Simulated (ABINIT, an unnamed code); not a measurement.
# AlGaP2 (zincblende [001] superlattice) (P-4m2): one start, several treatments of the self-energy, part 2 of 2

Aim: compare treatments of exchange, screening and correlation for the gap of AlGaP2 (zincblende [001] superlattice) (P-4m2).

ABINIT 10.8.3; LDA and many-body steps on it, plane waves. Known limits of the many-body steps: not at the basis limit; no spin-orbit coupling; coarse k mesh.

So far. Step 4 (G0W0, Godby-Needs plasmon pole): The gap on the mesh goes from 1.37 eV to 2.13 eV, a correction of +0.76 eV. Step 5 (G0W0, Engel-Farid plasmon pole): Against G0W0 in ABINIT (4×4×1 mesh, 204 bands, screening to 141.5 eV, Godby-Needs plasmon pole), the gap moves by +0.047 eV.

The structure was built from a prototype and need not be the compound's stable phase.

## 6. G0W0, von der Linden-Horsch plasmon pole

Level of this step: G0W0 on LDA, plane waves, norm-conserving pseudopotentials (ABINIT).

File run.abi:

```
acell 3*1.0 Angstrom
rprim 
  3.830688026616 0.000000000000 0.000000000000
  0.000000000000 3.830688026616 0.000000000000
  0.000000000000 0.000000000000 10.811721954757
ntypat 3
znucl 31 15 13
natom 8
typat 1 2 1 2 3 2 3 2
xred 
  -0.000000000000 0.000000000000 0.063441387724
  0.500000000000 0.000000000000 0.187500000000
  0.500000000000 0.500000000000 0.311558612276
  -0.000000000000 0.500000000000 0.436103697688
  -0.000000000000 0.000000000000 0.561612115220
  0.500000000000 0.000000000000 0.687500000000
  0.500000000000 0.500000000000 0.813387884780
  -0.000000000000 0.500000000000 0.938896302312
pp_dirpath "pseudos"
pseudos "Ga.upf, P.upf, Al.upf"
ecut 45
ngkpt 4 4 1
nshiftk 1
shiftk 0 0 0
kptopt 1
chksymbreak 0
istwfk *1
occopt 1
irdwfk 1
optdriver 4
nband 204
gwcalctyp 0
ecutsigx 45
symsigma 1
nkptgw 2
kptgw 
  0.0000000000 0.0000000000 0.0000000000
  0.5000000000 0.5000000000 0.0000000000
bdgw 
  33 36
  33 36
ecuteps 5.2
irdscr 1
ppmodel 3
indata_prefix "in"
outdata_prefix "out"
tmpdata_prefix "tmp"
```

Started as:

```
$ OMP_NUM_THREADS=1 mpirun -n 4 abinit run.abi > log
```

Numbers of over 12 decimals in the logs are rounded to 6 here.

The program printed:

```text
.Version 10.8.3 of ABINIT. v10.8.2 released Aug 2026.

 Symmetries : space group P-4 m 2 (#115); Bravais tP (primitive tetrag.)
[... echo of the input left out ...]
== DATASET  1 ==================================================================
-   mpi_nproc: 4, omp_nthreads: 1 (-1 if OMP is not activated)

--- !DatasetInfo
iteration_state: {dtset: 1, }
dimensions: {natom: 8, nkpt: 6, mband: 204, nsppol: 1, nspinor: 1, nspden: 1, mpw: 15521, }
cutoff_energies: {ecut:  45.0, pawecutdg:  -1.0, }
[...]
Band     E0 <VxcDFT>   SigX SigC(E0)      Z dSigC/dE  Sig(E)    E-E0       E
[...]
35   6.199  -9.232  -5.271  -3.986   0.854  -0.171  -9.254  -0.021   6.178
       36   6.246  -9.319  -5.351  -3.991   0.854  -0.171  -9.339  -0.020   6.227

== END DATASET(S) ==============================================================
================================================================================

 -outvars: echo values of variables after computation  --------
           etotal      0.0000000000E+00
            nband         204
             nkpt           6
          spgroup         115
 [... the other variables as echoed above ...]

 Calculation completed.
```

Numbers from this step:

```
G0W0 gap on the points computed              : 2.133 eV
starting gap on the mesh                     : 1.370 eV
k of the valence top                         : 0, 0, 0
k of the conduction bottom                   : 0.5, 0.5, 0
least direct G0W0 gap on the computed points : 2.150 eV
```

Against G0W0 in ABINIT (4×4×1 mesh, 204 bands, screening to 141.5 eV, Godby-Needs plasmon pole), the gap moves by +0.004 eV.

## 7. One-shot Hartree-Fock

This step: one-shot Hartree-Fock on LDA, plane waves, norm-conserving pseudopotentials.

run.abi: that of step 6 with these lines changed.

```diff
@@ -30,4 +30,4 @@
 optdriver 4
-nband 204
-gwcalctyp 0
+nband 38
+gwcalctyp 5
 ecutsigx 45
@@ -41,5 +41,4 @@
   33 36
-ecuteps 5.2
-irdscr 1
-ppmodel 3
+ixc_sigma 40
+fftgw 31
 indata_prefix "in"
```

The program printed:

```text
.Version 10.8.3 of ABINIT. v10.8.2 released Aug 2026.

 Symmetries : space group P-4 m 2 (#115); Bravais tP (primitive tetrag.)
[... echo of the input left out ...]
== DATASET  1 ==================================================================
-   mpi_nproc: 4, omp_nthreads: 1 (-1 if OMP is not activated)

--- !DatasetInfo
iteration_state: {dtset: 1, }
dimensions: {natom: 8, nkpt: 6, mband: 38, nsppol: 1, nspinor: 1, nspden: 1, mpw: 15521, }
cutoff_energies: {ecut:  45.0, pawecutdg:  -1.0, }
[...]
Band     E0 <VxcDFT>   SigX SigC(E0)      Z dSigC/dE  Sig(E)    E-E0       E
[...]
35   6.199  -9.232  -5.271   0.000   1.000   0.000  -5.271   3.961  10.160
       36   6.246  -9.319  -5.351   0.000   1.000   0.000  -5.351   3.968  10.214

== END DATASET(S) ==============================================================
================================================================================

 -outvars: echo values of variables after computation  --------
           etotal      0.0000000000E+00
            nband          38
             nkpt           6
          spgroup         115
 [... the other variables as echoed above ...]

 Calculation completed.
```

This step gave:

* quasiparticle gap on the points computed: 7.409 eV
* starting gap on the mesh: 1.370 eV
* k of the valence top: 0, 0, 0
* k of the conduction bottom: 0.5, 0.5, 0
* least direct quasiparticle gap on the computed points: 7.484 eV

Against G0W0 in ABINIT (4×4×1 mesh, 204 bands, screening to 141.5 eV, Godby-Needs plasmon pole), the gap moves by +5.280 eV.

## 8. The runs together

```csv
run,mesh,bands,screening cutoff (eV),DFT gap (eV),gap on the mesh (eV),direct (eV),ε∞ used
"G0W0, Godby-Needs plasmon pole",4×4×1,204,141.5,1.370,2.129,2.143,11.77
"G0W0, Engel-Farid plasmon pole",4×4×1,204,141.5,1.370,2.176,2.193,11.77
"G0W0, von der Linden-Horsch plasmon pole",4×4×1,204,141.5,1.370,2.133,2.150,11.77
one-shot Hartree-Fock,4×4×1,-,-,1.370,7.409,7.484,-
```

## 9. Outcome

| Quantity | Value |
| --- | --- |
| G0W0, Godby-Needs plasmon pole | 2.129 eV |
| G0W0, Engel-Farid plasmon pole | 2.176 eV |
| G0W0, von der Linden-Horsch plasmon pole | 2.133 eV |
| one-shot Hartree-Fock | 7.409 eV |
| known limits | not at the basis limit; no spin-orbit coupling; coarse k mesh |

G0W0, Engel-Farid plasmon pole: +0.047 eV against G0W0, Godby-Needs plasmon pole. G0W0, von der Linden-Horsch plasmon pole: +0.004 eV against G0W0, Godby-Needs plasmon pole. One-shot Hartree-Fock: +5.280 eV against G0W0, Godby-Needs plasmon pole. Bare exchange alone opens the gap to 7.41 eV; against G0W0, correlation takes back 5.28 eV. Bands and cutoff are finite, so the gap is not at the basis limit. The miss can reach some tenths of an eV and take either sign; the mesh is an error of its own. In the G0W0 runs levels were corrected at 2 k points alone, so a gap called «on the mesh» is the least over those, and an edge elsewhere would be missed. The 4×4×1 mesh is coarse for this cell, which bears on the long-range parts of exchange and screening. The many-body steps are scalar-relativistic: spin-orbit coupling is not in them.

[Paths, hosts, dates, memory and timing lines, banners, echoed tables and standing remarks are left out of the program output.]

[Logs are printed without paths, hosts, clocks, repeated set-up lines and the standing remarks that a program may print on its own settings, such as how far it seeks lower states.]

[Runs of the session that timed out or met a known fault of the program may be left out.]

[Hosts, paths, dates, database ids (printed as entryN), source tags and the programs' standing remarks are cut or masked in the printed files.]

[G0W0 gaps are taken among the corrected bands and points alone; a level outside them can change the order at an edge.]

[Where the unnamed code stands beside ABINIT at settings called matched, ABINIT's density can come from a denser mesh and the files from another edition; pairs whose starting gaps differed by over 0.03 eV were left out, so agreement reads better than it is.]
